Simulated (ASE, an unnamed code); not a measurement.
**antifluorite-type Na2S, size series (2256 atoms): close-ups with forces and charges**

The cell holds 2256 atoms: 752 S and 1504 Na. Cell: a = 13.080 Å, b = 13.080 Å, c = 307.380 Å, α = 90.0°, β = 90.0°, γ = 90.0°. It derives from Na2S (antifluorite-type), repeated 2×2×47. Antifluorite-type Na2S (a = 6.54 Å), 2 x 2 x 47 conventional cells; every coordinate displaced by a Gaussian of 0.03 Å.

Computed with the unnamed code: Kohn-Sham DFT, PBE, PAW (set soft_2), localised support functions (medium); Γ point, fermi-dirac smearing of 0.05 eV. Geometry: the geometry as built.

The whole cell was solved; only parts of it are printed.

Local excerpt of 23 atoms (numbers count through the whole input) about Na888, picked at random; x, y, z are measured from there.

| atom | x | y | z | distance (Å) | bonds | Löwdin charge (e) | Fx | Fy | Fz (eV/Å) |
| --- | --- | --- | --- | --- | --- | --- | --- | --- | --- |
| Na888 | 0.00 | 0.00 | 0.00 | 0.00 | 4 | 0.64 | -0.022 | -0.016 | -0.044 |
| S883 | 1.61 | -1.61 | -1.65 | 2.81 | 8 | -1.18 | 0.076 | -0.095 | 0.037 |
| S898 | 1.63 | 1.58 | 1.67 | 2.82 | 8 | -1.18 | 0.113 | 0.167 | -0.191 |
| S889 | -1.62 | -1.70 | 1.59 | 2.83 | 8 | -1.18 | 0.008 | 0.245 | 0.138 |
| S880 | -1.67 | 1.64 | -1.64 | 2.86 | 8 | -1.19 | 0.291 | -0.079 | -0.071 |
| Na890 | 0.06 | -0.04 | 3.23 | 3.23 | 4 | 0.64 | -0.177 | 0.049 | 0.042 |
| Na2012 | -3.25 | 0.01 | -0.04 | 3.25 | 4 | 0.64 | -0.078 | -0.052 | 0.078 |
| Na884 | 3.25 | -0.09 | 0.02 | 3.25 | 4 | 0.63 | 0.091 | 0.167 | -0.003 |
| Na881 | -0.03 | 3.26 | -0.01 | 3.26 | 4 | 0.63 | 0.138 | 0.028 | -0.001 |
| Na878 | -0.02 | 0.03 | -3.30 | 3.30 | 4 | 0.64 | 0.081 | -0.038 | -0.014 |
| Na317 | 0.01 | -3.30 | 0.05 | 3.30 | 4 | 0.64 | 0.053 | 0.018 | -0.151 |
| Na2007 | -3.19 | 3.23 | -0.09 | 4.54 | 4 | 0.64 | -0.270 | 0.185 | 0.244 |
| Na1443 | -3.22 | -3.25 | 0.01 | 4.58 | 4 | 0.64 | -0.198 | -0.090 | -0.079 |
| Na2022 | -3.27 | -0.04 | 3.23 | 4.59 | 4 | 0.64 | 0.045 | 0.059 | 0.048 |
| Na879 | 3.28 | 3.21 | -0.04 | 4.59 | 4 | 0.63 | -0.042 | 0.052 | 0.043 |
| Na321 | -0.05 | -3.30 | -3.22 | 4.61 | 4 | 0.64 | 0.132 | 0.033 | -0.127 |
| Na333 | 0.00 | -3.29 | 3.23 | 4.61 | 4 | 0.64 | 0.046 | -0.061 | 0.115 |
| Na2010 | -3.24 | -0.03 | -3.28 | 4.61 | 4 | 0.64 | -0.150 | 0.024 | -0.035 |
| Na315 | 3.29 | -3.25 | -0.03 | 4.62 | 4 | 0.63 | -0.030 | -0.177 | -0.007 |
| Na897 | 0.02 | 3.27 | 3.29 | 4.63 | 4 | 0.63 | 0.010 | -0.069 | -0.064 |
| Na885 | 0.00 | 3.27 | -3.29 | 4.64 | 4 | 0.63 | -0.023 | 0.005 | -0.009 |
| Na882 | 3.31 | -0.03 | -3.27 | 4.65 | 4 | 0.63 | -0.019 | 0.097 | -0.034 |
| Na894 | 3.30 | -0.01 | 3.30 | 4.66 | 4 | 0.63 | 0.046 | 0.028 | -0.015 |

The column of bonds counts only the pairs Na-S within 3.33 Å; other neighbours, such as metal atoms beside each other in a compound, aren't counted, and periodic images can show an atom twice.

A closer look about Na366, picked at random: 23 atoms, nearest first, numbered in the order of the input, with positions taken from that point.

| atom | x | y | z | distance (Å) | bonds | Löwdin charge (e) | Fx | Fy | Fz (eV/Å) |
| --- | --- | --- | --- | --- | --- | --- | --- | --- | --- |
| Na366 | 0.00 | 0.00 | 0.00 | 0.00 | 4 | 0.64 | -0.057 | 0.117 | 0.094 |
| S1489 | 1.59 | -1.64 | -1.56 | 2.77 | 8 | -1.18 | 0.151 | 0.018 | -0.153 |
| S367 | -1.60 | -1.64 | 1.61 | 2.80 | 8 | -1.18 | -0.218 | 0.117 | 0.243 |
| S1492 | 1.62 | 1.64 | 1.67 | 2.84 | 8 | -1.18 | 0.017 | 0.082 | 0.064 |
| S370 | -1.61 | 1.70 | -1.65 | 2.87 | 8 | -1.18 | -0.187 | -0.150 | 0.219 |
| Na356 | 0.00 | 0.03 | -3.21 | 3.21 | 4 | 0.64 | -0.069 | -0.024 | -0.076 |
| Na935 | 0.03 | -3.25 | 0.07 | 3.25 | 4 | 0.64 | -0.032 | -0.055 | -0.062 |
| Na1490 | 3.26 | 0.00 | 0.00 | 3.26 | 4 | 0.64 | -0.014 | 0.010 | 0.125 |
| Na371 | -0.01 | 3.32 | 0.06 | 3.32 | 4 | 0.64 | -0.010 | -0.078 | 0.015 |
| Na362 | -3.32 | 0.05 | 0.02 | 3.32 | 4 | 0.63 | 0.157 | 0.001 | -0.012 |
| Na368 | -0.02 | 0.05 | 3.37 | 3.37 | 4 | 0.64 | -0.008 | 0.026 | -0.212 |
| Na1488 | 3.22 | 0.01 | -3.26 | 4.58 | 4 | 0.63 | 0.032 | -0.007 | 0.019 |
| Na927 | -0.03 | -3.17 | 3.32 | 4.59 | 4 | 0.64 | -0.010 | -0.184 | -0.103 |
| Na933 | -3.27 | -3.23 | 0.04 | 4.60 | 4 | 0.63 | -0.005 | -0.077 | 0.091 |
| Na915 | 0.01 | -3.27 | -3.23 | 4.60 | 4 | 0.64 | -0.067 | 0.056 | 0.017 |
| Na360 | -3.29 | 0.03 | -3.22 | 4.60 | 4 | 0.64 | 0.071 | 0.007 | -0.081 |
| Na351 | -0.01 | 3.34 | -3.18 | 4.61 | 4 | 0.63 | 0.052 | -0.089 | -0.097 |
| Na1497 | 3.24 | 3.28 | 0.01 | 4.61 | 4 | 0.63 | -0.004 | 0.007 | 0.094 |
| Na2061 | 3.29 | -3.27 | -0.01 | 4.63 | 4 | 0.64 | -0.044 | 0.034 | 0.148 |
| Na372 | -3.29 | 0.03 | 3.27 | 4.64 | 4 | 0.63 | 0.056 | -0.045 | -0.005 |
| Na1500 | 3.25 | 0.03 | 3.32 | 4.65 | 4 | 0.64 | 0.031 | 0.027 | -0.122 |
| Na369 | -3.34 | 3.29 | -0.03 | 4.69 | 4 | 0.64 | 0.152 | -0.068 | 0.139 |
| Na363 | -0.02 | 3.31 | 3.34 | 4.71 | 4 | 0.63 | 0.011 | -0.073 | -0.097 |

The column of bonds counts only the pairs Na-S within 3.33 Å; other neighbours, such as metal atoms beside each other in a compound, aren't counted, and periodic images can show an atom twice.

The surroundings of Na260, picked at random, nearest first, numbered as they follow in the input and with coordinates relative to it.

| atom | x | y | z | distance (Å) | bonds | Löwdin charge (e) | Fx | Fy | Fz (eV/Å) |
| --- | --- | --- | --- | --- | --- | --- | --- | --- | --- |
| Na260 | 0.00 | 0.00 | 0.00 | 0.00 | 4 | 0.63 | 0.023 | -0.053 | 0.086 |
| S1384 | 1.60 | 1.59 | -1.61 | 2.77 | 8 | -1.18 | 0.161 | 0.144 | 0.023 |
| S259 | -1.63 | -1.60 | -1.59 | 2.78 | 8 | -1.18 | -0.026 | -0.096 | -0.087 |
| S1393 | 1.62 | -1.65 | 1.65 | 2.84 | 8 | -1.18 | 0.098 | 0.094 | 0.061 |
| S274 | -1.62 | 1.65 | 1.67 | 2.85 | 8 | -1.18 | -0.199 | -0.134 | -0.028 |
| Na264 | -3.25 | 0.04 | 0.01 | 3.25 | 4 | 0.64 | -0.001 | -0.138 | 0.032 |
| Na258 | -0.01 | -0.02 | -3.25 | 3.25 | 4 | 0.63 | 0.034 | -0.065 | -0.014 |
| Na255 | -0.05 | 3.27 | 0.05 | 3.27 | 4 | 0.63 | 0.079 | 0.031 | -0.105 |
| Na819 | 0.02 | -3.29 | 0.03 | 3.29 | 4 | 0.64 | -0.005 | 0.025 | -0.058 |
| Na270 | 0.01 | 0.00 | 3.30 | 3.30 | 4 | 0.64 | -0.016 | -0.024 | -0.083 |
| Na1392 | 3.32 | 0.03 | 0.04 | 3.32 | 4 | 0.63 | -0.112 | -0.115 | -0.076 |
| Na263 | 0.00 | 3.22 | -3.21 | 4.55 | 4 | 0.63 | -0.024 | 0.085 | -0.048 |
| Na1949 | 3.28 | -3.20 | 0.01 | 4.59 | 4 | 0.63 | -0.030 | -0.127 | 0.034 |
| Na275 | -0.04 | 3.25 | 3.28 | 4.62 | 4 | 0.64 | 0.144 | 0.076 | 0.018 |
| Na827 | 0.05 | -3.30 | -3.23 | 4.62 | 4 | 0.64 | -0.109 | 0.029 | -0.018 |
| Na1382 | 3.28 | -0.03 | -3.25 | 4.62 | 4 | 0.63 | -0.053 | -0.026 | -0.028 |
| Na254 | -3.25 | 0.02 | -3.28 | 4.62 | 4 | 0.64 | -0.059 | -0.127 | 0.134 |
| Na821 | -3.26 | -3.29 | 0.02 | 4.63 | 4 | 0.64 | 0.013 | 0.039 | -0.037 |
| Na1385 | 3.28 | 3.27 | 0.07 | 4.63 | 4 | 0.63 | -0.071 | 0.055 | -0.121 |
| Na839 | -0.03 | -3.27 | 3.29 | 4.64 | 4 | 0.64 | 0.135 | -0.056 | 0.014 |
| Na1394 | 3.27 | 0.03 | 3.30 | 4.64 | 4 | 0.64 | 0.048 | -0.236 | -0.043 |
| Na257 | -3.32 | 3.26 | -0.02 | 4.66 | 4 | 0.63 | 0.080 | 0.109 | 0.088 |
| Na266 | -3.34 | -0.03 | 3.28 | 4.68 | 4 | 0.63 | 0.171 | 0.022 | -0.035 |

The column of bonds counts only the pairs Na-S within 3.33 Å; other neighbours, such as metal atoms beside each other in a compound, aren't counted, and periodic images can show an atom twice.

Length of the force by element:

| element | coordination | atoms | mean length of the force (eV/Å) | spread | least | most |
| --- | --- | --- | --- | --- | --- | --- |
| Na | all | 1504 | 0.137 | 0.0592 | 0.0113 | 0.437 |
| S | all | 752 | 0.220 | 0.0988 | 0.0237 | 0.577 |

Löwdin charges by element (they lack the spilled electrons, 0.030 e an atom on average):

| element | coordination | atoms | mean charge (e) | spread | least | most |
| --- | --- | --- | --- | --- | --- | --- |
| Na | all | 1504 | 0.635 | 9.0e-4 | 0.632 | 0.638 |
| S | all | 752 | -1.18 | 0.0021 | -1.19 | -1.18 |

Only the Γ point is sampled, in a cell whose shortest periodic width is 13 Å. The Löwdin charges lack the electrons that the projection spills, 0.030 e an atom on average.

Run time: 87 s on 1 × NVIDIA GB200 with 32 threads of Arm Neoverse V2, shared host (unnamed code, SCF and DOS, PBE, medium-accuracy support functions, Na2S, 2256 atoms, k-mesh 1×1×1, cutoff 420 eV).

[Hosts, paths, dates, database ids (printed as entryN), source tags and the programs' standing remarks are cut or masked in the printed files.]
